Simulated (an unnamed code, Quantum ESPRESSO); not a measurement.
# 1T-TiS2, 2 layers, AB stacking: capacitance across a vacuum gap, part 3 of 5

Aim: potential against charge for 1T-TiS2, 2 layers, AB stacking facing a metal electrode, and the capacitance that follows.

Quantum ESPRESSO 7.5; plane-wave DFT, PBE, GBRV ultrasoft pseudopotentials; geometry by the unnamed code with PAW datasets.

So far. Step 3 (Ground state: charge -0.0302 e): Inside the slab this potential holds the local part of the pseudopotentials, which can be repulsive at the nuclei; only its value in the vacuum has a meaning of its own. Step 3 (Ground state: charge -0.0302 e): Gauss's law asks for a slope of 180.95 q/A = -0.557 eV/Å in the gap; the run gives -0.557.

## 4. Ground state: charge -0.0151 e

The charge is stepped; where the run before has converged, its density is the start.

File q1.in:

```
&control
  prefix = 'q1'
  outdir = './out'
  pseudo_dir = './pseudo'
  calculation = 'scf'
  tprnfor = .true.
/
&system
  ibrav = 0
  nat = 6
  ntyp = 2
  ecutwfc = 40
  ecutrho = 200
  occupations = 'smearing'
  smearing = 'fd'
  degauss = 0.004
  assume_isolated = 'esm'
  esm_bc = 'bc3'
  tot_charge = -0.0151
/
&electrons
  conv_thr = 1e-08
  mixing_beta = 0.4
  electron_maxstep = 120
  mixing_mode = 'local-TF'
  startingpot = 'file'
/
ATOMIC_SPECIES
  S   32.0600  s_pbe_v1.4.uspp.F.UPF
  Ti  47.8670  ti_pbe_v1.4.uspp.F.UPF
CELL_PARAMETERS angstrom
  3.36452520727065 -0.00000000000000 -0.00000000000000
  -1.68226260363533 2.91376430116949 -0.00000000000000
  -0.00000000000000 -0.00000000000000 25.52776578450000
ATOMIC_POSITIONS crystal
  S   0.666666666667 0.333333333333 -0.131155875106
  Ti  0.000000000000 -0.000000000000 -0.074917167663
  S   0.333333333333 0.666666666667 -0.018980912679
  S   -0.000000000000 -0.000000000000 0.097326984185
  Ti  0.333333333333 0.666666666667 0.153263236171
  S   0.666666666667 0.333333333333 0.209501940206
K_POINTS automatic
  24 24 1 0 0 0
```

Run with:

```console
> cp -r out/q0.save out/q1.save
> OMP_NUM_THREADS=1 mpirun -n 4 pw.x -nk 4 -in q1.in > q1.out
```

Log:

```text
[banner, memory and clock lines left out]
Program PWSCF v.7.5 starts
[...]
Message from routine setup:
[...]
number of electrons       =        48.02
     number of Kohn-Sham states=           29
     kinetic-energy cutoff     =      40.0000  Ry
     charge density cutoff     =     200.0000  Ry
[...]
number of k points=    61  Fermi-Dirac smearing, width (Ry)=  0.0040
[...]
Dense  grid:    80827 G-vectors     FFT dimensions: (  30,  30, 225)
[...]
The initial density is read from file :
[...]
negative rho (up, down):  6.174E-03 0.000E+00
     Starting wfcs are   36 randomized atomic wfcs
[...]
negative rho (up, down):  5.902E-03 0.000E+00
[...]
estimated scf accuracy    <       0.17432400 Ry
[...]
negative rho (up, down):  5.627E-03 0.000E+00
[...]
estimated scf accuracy    <       0.08745450 Ry
[...]
negative rho (up, down):  5.684E-03 0.000E+00
[...]
estimated scf accuracy    <       0.01871343 Ry
[...]
negative rho (up, down):  5.566E-03 0.000E+00
[...]
estimated scf accuracy    <       0.00214293 Ry
[...]
negative rho (up, down):  5.358E-03 0.000E+00
[...]
estimated scf accuracy    <       0.01408776 Ry
[...]
negative rho (up, down):  5.263E-03 0.000E+00
[...]
estimated scf accuracy    <       0.00869836 Ry
[...]
negative rho (up, down):  5.155E-03 0.000E+00
[...]
estimated scf accuracy    <       0.00245620 Ry
[...]
negative rho (up, down):  5.195E-03 0.000E+00
[...]
estimated scf accuracy    <       0.00010395 Ry
[...]
negative rho (up, down):  5.191E-03 0.000E+00
[...]
estimated scf accuracy    <       0.00042919 Ry
[...]
negative rho (up, down):  5.329E-03 0.000E+00
[...]
estimated scf accuracy    <       0.00038546 Ry
[...]
negative rho (up, down):  5.357E-03 0.000E+00
[...]
estimated scf accuracy    <       0.00012234 Ry
[...]
negative rho (up, down):  5.601E-03 0.000E+00
[...]
estimated scf accuracy    <       0.00005448 Ry
[...]
negative rho (up, down):  5.500E-03 0.000E+00
[...]
estimated scf accuracy    <       0.00022836 Ry
[...]
negative rho (up, down):  5.656E-03 0.000E+00
[...]
estimated scf accuracy    <       0.00006205 Ry
[...]
negative rho (up, down):  5.816E-03 0.000E+00
[...]
estimated scf accuracy    <       0.00003517 Ry
[...]
negative rho (up, down):  5.851E-03 0.000E+00
[...]
estimated scf accuracy    <       0.00001968 Ry
[...]
negative rho (up, down):  5.903E-03 0.000E+00
[...]
estimated scf accuracy    <       0.00001550 Ry
[...]
negative rho (up, down):  6.115E-03 0.000E+00
[...]
estimated scf accuracy    <       0.00000120 Ry
[...]
negative rho (up, down):  5.991E-03 0.000E+00
[...]
estimated scf accuracy    <       0.00000717 Ry
[...]
negative rho (up, down):  6.154E-03 0.000E+00
[...]
estimated scf accuracy    <       0.00000487 Ry
[...]
negative rho (up, down):  6.151E-03 0.000E+00
[...]
estimated scf accuracy    <       0.00000945 Ry
[...]
negative rho (up, down):  6.156E-03 0.000E+00
[...]
estimated scf accuracy    <       0.00001093 Ry
[...]
negative rho (up, down):  6.151E-03 0.000E+00
[...]
estimated scf accuracy    <       0.00000925 Ry
[...]
negative rho (up, down):  6.055E-03 0.000E+00
[...]
estimated scf accuracy    <       0.00000608 Ry
[...]
negative rho (up, down):  6.202E-03 0.000E+00
[...]
estimated scf accuracy    <       0.00001259 Ry
[...]
negative rho (up, down):  6.204E-03 0.000E+00
[...]
estimated scf accuracy    <       0.00000297 Ry
[...]
negative rho (up, down):  6.196E-03 0.000E+00
[...]
estimated scf accuracy    <       0.00000015 Ry
[...]
negative rho (up, down):  6.197E-03 0.000E+00
[...]
estimated scf accuracy    <       0.00000160 Ry
[...]
negative rho (up, down):  6.199E-03 0.000E+00
[...]
estimated scf accuracy    <       0.00000062 Ry
[...]
negative rho (up, down):  6.221E-03 0.000E+00
[...]
estimated scf accuracy    <       0.00000031 Ry
[...]
negative rho (up, down):  6.222E-03 0.000E+00
[...]
estimated scf accuracy    <       0.00000007 Ry
[...]
negative rho (up, down):  6.221E-03 0.000E+00
[...]
estimated scf accuracy    <       0.00000010 Ry
[...]
negative rho (up, down):  6.230E-03 0.000E+00
[...]
the Fermi energy is    -4.0198 ev
!    total energy              =    -335.46702762 Ry
     estimated scf accuracy    <          8.7E-09 Ry
     smearing contrib. (-TS)   =      -0.00069544 Ry
     internal energy E=F+TS    =    -335.46633219 Ry
[...]
one-electron contribution =  -31302.75817374 Ry
     hartree contribution      =   15646.69797026 Ry
     xc contribution           =     -69.88417713 Ry
     ewald contribution        =   15390.47804842 Ry
     convergence has been achieved in  33 iterations
     negative rho (up, down):  6.230E-03 0.000E+00
[...]
Total force =     0.006924     Total SCF correction =     0.000434
[...]
```

Read from the output:

- Fermi energy: -4.020 eV
- vacuum line at the lower end of the cell, over the Fermi level: 5.829 eV
- slope of the potential above: -0.2787 eV/Å
- vacuum line at the upper end of the cell, over the Fermi level: 4.020 eV

The electrode's potential over the Fermi level goes from 2.221 to 4.020 eV, the far face's from 5.834 to 5.829 eV.

## 5. SCF with pw.x

q2.in, as its differences from the input of step 4:

```diff
@@ -1,3 +1,3 @@
 &control
-  prefix = 'q1'
+  prefix = 'q2'
   outdir = './out'
@@ -18,3 +18,3 @@
   esm_bc = 'bc3'
-  tot_charge = -0.0151
+  tot_charge = 0.0
 /
```

Run with:

```console
> cp -r out/q1.save out/q2.save
> OMP_NUM_THREADS=1 mpirun -n 4 pw.x -nk 4 -in q2.in > q2.out
```

Log:

```text
[banner, memory and clock lines left out]
Program PWSCF v.7.5 starts
[...]
Message from routine setup:
[...]
number of electrons       =        48.00
     number of Kohn-Sham states=           29
     kinetic-energy cutoff     =      40.0000  Ry
     charge density cutoff     =     200.0000  Ry
[...]
number of k points=    61  Fermi-Dirac smearing, width (Ry)=  0.0040
[...]
Dense  grid:    80827 G-vectors     FFT dimensions: (  30,  30, 225)
[...]
The initial density is read from file :
[...]
negative rho (up, down):  6.228E-03 0.000E+00
     Starting wfcs are   36 randomized atomic wfcs
[...]
negative rho (up, down):  5.936E-03 0.000E+00
[...]
estimated scf accuracy    <       0.17643970 Ry
[...]
negative rho (up, down):  5.688E-03 0.000E+00
[...]
estimated scf accuracy    <       0.08581610 Ry
[...]
negative rho (up, down):  5.791E-03 0.000E+00
[...]
estimated scf accuracy    <       0.01967519 Ry
[...]
negative rho (up, down):  5.643E-03 0.000E+00
[...]
estimated scf accuracy    <       0.00239915 Ry
[...]
negative rho (up, down):  5.364E-03 0.000E+00
[...]
estimated scf accuracy    <       0.01127568 Ry
[...]
negative rho (up, down):  5.250E-03 0.000E+00
[...]
estimated scf accuracy    <       0.00545941 Ry
[...]
negative rho (up, down):  5.168E-03 0.000E+00
[...]
estimated scf accuracy    <       0.00105042 Ry
[...]
negative rho (up, down):  5.345E-03 0.000E+00
[...]
estimated scf accuracy    <       0.00011447 Ry
[...]
negative rho (up, down):  5.332E-03 0.000E+00
[...]
estimated scf accuracy    <       0.00039953 Ry
[...]
negative rho (up, down):  5.460E-03 0.000E+00
[...]
estimated scf accuracy    <       0.00032232 Ry
[...]
negative rho (up, down):  5.549E-03 0.000E+00
[...]
estimated scf accuracy    <       0.00025496 Ry
[...]
negative rho (up, down):  5.635E-03 0.000E+00
[...]
estimated scf accuracy    <       0.00009242 Ry
[...]
negative rho (up, down):  5.633E-03 0.000E+00
[...]
estimated scf accuracy    <       0.00013242 Ry
[...]
negative rho (up, down):  6.018E-03 0.000E+00
[...]
estimated scf accuracy    <       0.00011117 Ry
[...]
negative rho (up, down):  5.876E-03 0.000E+00
[...]
estimated scf accuracy    <       0.00004095 Ry
[...]
negative rho (up, down):  5.803E-03 0.000E+00
[...]
estimated scf accuracy    <       0.00000850 Ry
[...]
negative rho (up, down):  5.923E-03 0.000E+00
[...]
estimated scf accuracy    <       0.00000402 Ry
[...]
negative rho (up, down):  6.054E-03 0.000E+00
[...]
estimated scf accuracy    <       0.00000377 Ry
[...]
negative rho (up, down):  6.137E-03 0.000E+00
[...]
estimated scf accuracy    <       0.00000082 Ry
[...]
negative rho (up, down):  6.130E-03 0.000E+00
[...]
estimated scf accuracy    <       0.00000053 Ry
[...]
negative rho (up, down):  6.218E-03 0.000E+00
[...]
estimated scf accuracy    <       0.00000035 Ry
[...]
negative rho (up, down):  6.248E-03 0.000E+00
[...]
estimated scf accuracy    <       0.00000023 Ry
[...]
negative rho (up, down):  6.258E-03 0.000E+00
[...]
estimated scf accuracy    <       0.00000006 Ry
[...]
negative rho (up, down):  6.255E-03 0.000E+00
[...]
estimated scf accuracy    <       0.00000002 Ry
[...]
negative rho (up, down):  6.262E-03 0.000E+00
[...]
estimated scf accuracy    <       0.00000002 Ry
[...]
negative rho (up, down):  6.268E-03 0.000E+00
[...]
estimated scf accuracy    <       0.00000002 Ry
[...]
negative rho (up, down):  6.274E-03 0.000E+00
[...]
the Fermi energy is    -5.8318 ev
!    total energy              =    -335.46156160 Ry
     estimated scf accuracy    <          4.2E-09 Ry
     smearing contrib. (-TS)   =      -0.00064521 Ry
     internal energy E=F+TS    =    -335.46091639 Ry
[...]
one-electron contribution =  -31296.42678272 Ry
     hartree contribution      =   15640.36258748 Ry
     xc contribution           =     -69.87476957 Ry
     ewald contribution        =   15390.47804842 Ry
     convergence has been achieved in  27 iterations
     negative rho (up, down):  6.274E-03 0.000E+00
[...]
Total force =     0.006575     Total SCF correction =     0.000207
[...]
```

Numbers from this step:

- Fermi energy: -5.832 eV
- vacuum line at the lower end of the cell, over the Fermi level: 5.832 eV
- slope of the potential above: -3.14e-5 eV/Å
- vacuum line at the upper end of the cell, over the Fermi level: 5.832 eV

The run needed 27 iterations to bring the estimated error under 1e-08 Ry.

The electrode's potential over the Fermi level goes from 4.020 to 5.832 eV, the far face's from 5.829 to 5.832 eV.

## 6. SCF with pw.x: charge 0.0151 e

q3.in, as its differences from the input of step 5:

```diff
@@ -1,3 +1,3 @@
 &control
-  prefix = 'q2'
+  prefix = 'q3'
   outdir = './out'
@@ -18,3 +18,3 @@
   esm_bc = 'bc3'
-  tot_charge = 0.0
+  tot_charge = 0.0151
 /
```

Run with:

```console
> cp -r out/q2.save out/q3.save
> OMP_NUM_THREADS=1 mpirun -n 4 pw.x -nk 4 -in q3.in > q3.out
```

Log:

```text
[banner, memory and clock lines left out]
Program PWSCF v.7.5 starts
[...]
Message from routine setup:
[...]
number of electrons       =        47.98
     number of Kohn-Sham states=           29
     kinetic-energy cutoff     =      40.0000  Ry
     charge density cutoff     =     200.0000  Ry
[...]
number of k points=    61  Fermi-Dirac smearing, width (Ry)=  0.0040
[...]
Dense  grid:    80827 G-vectors     FFT dimensions: (  30,  30, 225)
[...]
The initial density is read from file :
[...]
negative rho (up, down):  6.272E-03 0.000E+00
     Starting wfcs are   36 randomized atomic wfcs
[...]
negative rho (up, down):  5.962E-03 0.000E+00
[...]
estimated scf accuracy    <       0.17799580 Ry
[...]
negative rho (up, down):  5.679E-03 0.000E+00
[...]
estimated scf accuracy    <       0.08399235 Ry
[...]
negative rho (up, down):  5.725E-03 0.000E+00
[...]
estimated scf accuracy    <       0.01918622 Ry
[...]
negative rho (up, down):  5.554E-03 0.000E+00
[...]
estimated scf accuracy    <       0.00228209 Ry
[...]
negative rho (up, down):  5.354E-03 0.000E+00
[...]
estimated scf accuracy    <       0.00746377 Ry
[...]
negative rho (up, down):  5.208E-03 0.000E+00
[...]
estimated scf accuracy    <       0.00304589 Ry
[...]
negative rho (up, down):  5.241E-03 0.000E+00
[...]
estimated scf accuracy    <       0.00017352 Ry
[...]
negative rho (up, down):  5.271E-03 0.000E+00
[...]
estimated scf accuracy    <       0.00033029 Ry
[...]
negative rho (up, down):  5.546E-03 0.000E+00
[...]
estimated scf accuracy    <       0.00019354 Ry
[...]
negative rho (up, down):  5.632E-03 0.000E+00
[...]
estimated scf accuracy    <       0.00056368 Ry
[...]
negative rho (up, down):  5.652E-03 0.000E+00
[...]
estimated scf accuracy    <       0.00019733 Ry
[...]
negative rho (up, down):  5.827E-03 0.000E+00
[...]
estimated scf accuracy    <       0.00008622 Ry
[...]
negative rho (up, down):  5.874E-03 0.000E+00
[...]
estimated scf accuracy    <       0.00002709 Ry
[...]
negative rho (up, down):  5.836E-03 0.000E+00
[...]
estimated scf accuracy    <       0.00001152 Ry
[...]
negative rho (up, down):  5.910E-03 0.000E+00
[...]
estimated scf accuracy    <       0.00000537 Ry
[...]
negative rho (up, down):  6.114E-03 0.000E+00
[...]
estimated scf accuracy    <       0.00000494 Ry
[...]
negative rho (up, down):  6.150E-03 0.000E+00
[...]
estimated scf accuracy    <       0.00000618 Ry
[...]
negative rho (up, down):  6.219E-03 0.000E+00
[...]
estimated scf accuracy    <       0.00000207 Ry
[...]
negative rho (up, down):  6.208E-03 0.000E+00
[...]
estimated scf accuracy    <       0.00000246 Ry
[...]
negative rho (up, down):  6.279E-03 0.000E+00
[...]
estimated scf accuracy    <       0.00000141 Ry
[...]
negative rho (up, down):  6.307E-03 0.000E+00
[...]
estimated scf accuracy    <       0.00000170 Ry
[...]
negative rho (up, down):  6.309E-03 0.000E+00
[...]
estimated scf accuracy    <       0.00000014 Ry
[...]
negative rho (up, down):  6.306E-03 0.000E+00
[...]
estimated scf accuracy    <       0.00000002 Ry
[...]
negative rho (up, down):  6.306E-03 0.000E+00
[...]
estimated scf accuracy    <       0.00000001 Ry
[...]
negative rho (up, down):  6.312E-03 0.000E+00
[...]
the Fermi energy is    -7.6560 ev
!    total energy              =    -335.45407786 Ry
     estimated scf accuracy    <          8.9E-09 Ry
     smearing contrib. (-TS)   =      -0.00059465 Ry
     internal energy E=F+TS    =    -335.45348321 Ry
[...]
one-electron contribution =  -31290.04749380 Ry
     hartree contribution      =   15633.98110120 Ry
     xc contribution           =     -69.86513903 Ry
     ewald contribution        =   15390.47804842 Ry
     convergence has been achieved in  25 iterations
     negative rho (up, down):  6.312E-03 0.000E+00
[...]
Total force =     0.007087     Total SCF correction =     0.000412
[...]
```

Read from the output:

```
Fermi energy                                                   : -7.656 eV
vacuum line at the lower end of the cell, over the Fermi level : 5.831 eV
slope of the potential above                                   : 0.2787 eV/Å
vacuum line at the upper end of the cell, over the Fermi level : 7.656 eV
```

The electrode's potential over the Fermi level goes from 5.832 to 7.656 eV, the far face's from 5.832 to 5.831 eV.

## 7. SCF with pw.x: charge 0.0302 e

q4.in, as its differences from the input of step 6:

```diff
@@ -1,3 +1,3 @@
 &control
-  prefix = 'q3'
+  prefix = 'q4'
   outdir = './out'
@@ -18,3 +18,3 @@
   esm_bc = 'bc3'
-  tot_charge = 0.0151
+  tot_charge = 0.0302
 /
```

Run with:

```console
> cp -r out/q3.save out/q4.save
> OMP_NUM_THREADS=1 mpirun -n 4 pw.x -nk 4 -in q4.in > q4.out
```

Log:

```text
[banner, memory and clock lines left out]
Program PWSCF v.7.5 starts
[...]
Message from routine setup:
[...]
number of electrons       =        47.97
     number of Kohn-Sham states=           29
     kinetic-energy cutoff     =      40.0000  Ry
     charge density cutoff     =     200.0000  Ry
[...]
number of k points=    61  Fermi-Dirac smearing, width (Ry)=  0.0040
[...]
Dense  grid:    80827 G-vectors     FFT dimensions: (  30,  30, 225)
[...]
The initial density is read from file :
[...]
negative rho (up, down):  6.310E-03 0.000E+00
     Starting wfcs are   36 randomized atomic wfcs
[...]
negative rho (up, down):  5.978E-03 0.000E+00
[...]
estimated scf accuracy    <       0.18550026 Ry
[...]
negative rho (up, down):  5.692E-03 0.000E+00
[...]
estimated scf accuracy    <       0.08425010 Ry
[...]
negative rho (up, down):  5.732E-03 0.000E+00
[...]
estimated scf accuracy    <       0.01928141 Ry
[...]
negative rho (up, down):  5.568E-03 0.000E+00
[...]
estimated scf accuracy    <       0.00228129 Ry
[...]
negative rho (up, down):  5.369E-03 0.000E+00
[...]
estimated scf accuracy    <       0.00820030 Ry
[...]
negative rho (up, down):  5.202E-03 0.000E+00
[...]
estimated scf accuracy    <       0.00157548 Ry
[...]
negative rho (up, down):  5.294E-03 0.000E+00
[...]
estimated scf accuracy    <       0.00031378 Ry
[...]
negative rho (up, down):  5.355E-03 0.000E+00
[...]
estimated scf accuracy    <       0.00021952 Ry
[...]
negative rho (up, down):  5.665E-03 0.000E+00
[...]
estimated scf accuracy    <       0.00018216 Ry
[...]
negative rho (up, down):  5.665E-03 0.000E+00
[...]
estimated scf accuracy    <       0.00064445 Ry
[...]
negative rho (up, down):  5.728E-03 0.000E+00
[...]
estimated scf accuracy    <       0.00043812 Ry
[...]
negative rho (up, down):  5.878E-03 0.000E+00
[...]
estimated scf accuracy    <       0.00024401 Ry
[...]
negative rho (up, down):  5.869E-03 0.000E+00
[...]
estimated scf accuracy    <       0.00003182 Ry
[...]
negative rho (up, down):  5.814E-03 0.000E+00
[...]
estimated scf accuracy    <       0.00012319 Ry
[...]
negative rho (up, down):  5.979E-03 0.000E+00
[...]
estimated scf accuracy    <       0.00000940 Ry
[...]
negative rho (up, down):  6.065E-03 0.000E+00
[...]
estimated scf accuracy    <       0.00004245 Ry
[...]
negative rho (up, down):  6.138E-03 0.000E+00
[...]
estimated scf accuracy    <       0.00000520 Ry
[...]
negative rho (up, down):  6.206E-03 0.000E+00
[...]
estimated scf accuracy    <       0.00000219 Ry
[...]
negative rho (up, down):  6.256E-03 0.000E+00
[...]
estimated scf accuracy    <       0.00000297 Ry
[...]
negative rho (up, down):  6.291E-03 0.000E+00
[...]
estimated scf accuracy    <       0.00000068 Ry
[...]
negative rho (up, down):  6.288E-03 0.000E+00
[...]
estimated scf accuracy    <       0.00000092 Ry
[...]
negative rho (up, down):  6.329E-03 0.000E+00
[...]
estimated scf accuracy    <       0.00000029 Ry
[...]
negative rho (up, down):  6.339E-03 0.000E+00
[...]
estimated scf accuracy    <       0.00000063 Ry
[...]
negative rho (up, down):  6.346E-03 0.000E+00
[...]
estimated scf accuracy    <       0.00000004 Ry
[...]
negative rho (up, down):  6.341E-03 0.000E+00
[...]
estimated scf accuracy    <       0.00000009 Ry
[...]
negative rho (up, down):  6.341E-03 0.000E+00
[...]
estimated scf accuracy    <       0.00000002 Ry
[...]
negative rho (up, down):  6.345E-03 0.000E+00
[...]
the Fermi energy is    -9.4938 ev
!    total energy              =    -335.44456171 Ry
     estimated scf accuracy    <          4.9E-09 Ry
     smearing contrib. (-TS)   =      -0.00054663 Ry
     internal energy E=F+TS    =    -335.44401508 Ry
[...]
one-electron contribution =  -31283.64067299 Ry
     hartree contribution      =   15627.57394700 Ry
     xc contribution           =     -69.85533751 Ry
     ewald contribution        =   15390.47804842 Ry
     convergence has been achieved in  27 iterations
     negative rho (up, down):  6.345E-03 0.000E+00
[...]
Total force =     0.008241     Total SCF correction =     0.000404
[...]
```

This step gave:

- Fermi energy: -9.494 eV
- vacuum line at the lower end of the cell, over the Fermi level: 5.833 eV
- slope of the potential above: 0.5574 eV/Å
- vacuum line at the upper end of the cell, over the Fermi level: 9.494 eV

The electrode's potential over the Fermi level goes from 7.656 to 9.494 eV, the far face's from 5.831 to 5.833 eV.

[end of part 3 of 5]

[Logs are printed without paths, hosts, clocks, repeated set-up lines and the standing remarks that a program may print on its own settings, such as how far it seeks lower states.]

[Hosts, paths, dates, database ids (printed as entryN), source tags and the programs' standing remarks are cut or masked in the printed files.]

[Maps of the electrostatic potential energy from the unnamed code leave out the sawtooth potential of an applied field or a dipole correction, so their vacuum need not be flat; planar profiles and work functions include it.]
